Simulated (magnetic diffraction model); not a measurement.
# TlFeI₂Br₂ below its ordering temperature

Space group Pnna (no. 52), a = 8.2380 Å, b = 10.7270 Å, c = 10.7490 Å.

| site | atom | x | y | z |
| --- | --- | --- | --- | --- |
| 4d | Tl | 0.1628 | 1/4 | 3/4 |
| 8e | I | 0.5096 | 0.4572 | 0.8183 |
| 8e | Br | 0.8217 | 0.3280 | 0.5548 |
| 4c | Fe | 3/4 | 1/2 | 0.6810 |

This is a made-up structure (elements placed in a structure type, unrelaxed), so the numbers test the method and describe no known phase.

Only Fe is taken to order (form factors of Fe3+); orders and moment sizes are assumed, and not adapted to the symmetry. Radiation: neutrons of λ = 4.2 Å, 3° to 80°; isotropic B of 0.28 Å² (Tl), 0.46 Å² (I), 0.4 Å² (Br) and 0.45 Å² (Fe). Simulated constant-wavelength pattern: nuclear and magnetic terms add, the magnetic one as |2.695 fm × Σ f S⊥ exp(2πi Q·r) exp(−B s²)|², summed over all Q at one angle with the factor 1/(sin²θ cos θ). For collinear order S is the moment m, which repeats by lattice and centring translations R with the sign exp(−2πi k·R). Free-ion form factors, Sears's scattering lengths of 1992, no absorption; a label names one of the reflections at its angle. The strongest nuclear line in the range is 100, and lines under 0.2 are left out.

Above the ordering temperature:

| 2θ (°) | index | I |
| --- | --- | --- |
| 32.11 | (0 1 1) | 24.7 |
| 37.47 | (1 0 1) | 18.7 |
| 44.19 | (1 1 1) | 12.0 |
| 46.00 | (0 0 2) | 24.8 |
| 46.10 | (0 2 0) | 0.9 |
| 60.79 | (1 1 2) | 53.1 |
| 60.85 | (1 2 1) | 100.0 |
| 61.30 | (2 0 0) | 15.8 |
| 66.20 | (2 1 0) | 0.3 |
| 67.17 | (0 2 2) | 17.5 |
| 70.90 | (2 1 1) | 56.0 |
| 75.04 | (1 2 2) | 19.1 |
| 76.33 | (0 1 3) | 2.8 |
| 76.48 | (0 3 1) | 25.0 |
| 79.45 | (1 0 3) | 40.3 |
| 79.93 | (2 0 2) | 1.8 |

Below it (cell unchanged):

```
2θ (°)      I
 32.11   63.8
 37.47   31.0
 37.50   43.8
 44.19   12.0
 46.00   38.2
 46.10    0.9
 60.79   72.0
 60.85  103.8
 61.30   15.8
 66.20    0.3
 67.17   23.9
 70.90   84.8
 75.04   19.1
 76.33    3.9
 76.48   26.4
 79.45   55.2
 79.62    2.5
 79.93   11.0
```

**Question.** Find the propagation vector, then choose among these models:
A. collinear moments along [101], 4.35 μB on Fe; signs + at (3/4, 1/2, 0.6810), + at (3/4, 0, 0.8190), + at (1/4, 1/2, 0.3190), + at (1/4, 0, 0.1810)
B. collinear moments along [101], 4.35 μB on Fe; signs + at (3/4, 1/2, 0.6810), − at (3/4, 0, 0.8190), − at (1/4, 1/2, 0.3190), + at (1/4, 0, 0.1810)
C. collinear moments along [010], 4.35 μB on Fe; signs + at (3/4, 1/2, 0.6810), − at (3/4, 0, 0.8190), − at (1/4, 1/2, 0.3190), + at (1/4, 0, 0.1810)
D. collinear moments along [010], 4.35 μB on Fe; signs + at (3/4, 1/2, 0.6810), + at (3/4, 0, 0.8190), + at (1/4, 1/2, 0.3190), + at (1/4, 0, 0.1810)

No line moves, and magnetic intensity falls on nuclear lines such as the one at 32.11°; new lines at (1 1 0) and (1 3 0) have whole indices that obey the lattice centring, at places with no nuclear intensity to speak of, so the magnetic cell equals the chemical primitive cell: k = 0.

Magnetic intensity, observed (below minus above) and for each model:

| 2θ (°) | index | observed | A | B | C | D |
| --- | --- | --- | --- | --- | --- | --- |
| 32.11 | (0 1 1) | 39.1 | 11.5 | 53.7 | 39.1 | 8.4 |
| 37.47 | (1 0 1) | 12.3 | 30.6 | 6.6 | 12.3 | 57.4 |
| 37.50 | (1 1 0) | 43.8 | <0.2 | 53.4 | 43.8 | <0.2 |
| 46.10 | (0 2 0) | <0.2 | 23.0 | <0.2 | <0.2 | <0.2 |
| 60.85 | (1 2 1) | 3.8 | 35.5 | 7.6 | 3.8 | 17.6 |
| 70.90 | (2 1 1) | 28.9 | 4.5 | 20.9 | 28.9 | 6.2 |
| 79.45 | (1 0 3) | 15.0 | 0.5 | 6.2 | 15.0 | 1.1 |
| 79.62 | (1 3 0) | 2.5 | <0.2 | 15.1 | 2.5 | <0.2 |

Model C matches.

The absence at (0 2 0) is telling: the sublattices cancel there.

The structure used: k = (0 0 0), collinear moments along [010], 4.35 μB on Fe; signs + at (3/4, 1/2, 0.6810), − at (3/4, 0, 0.8190), − at (1/4, 1/2, 0.3190), + at (1/4, 0, 0.1810).

[Logs are printed without paths, hosts, clocks, repeated set-up lines and the standing remarks that a program may print on its own settings, such as how far it seeks lower states.]
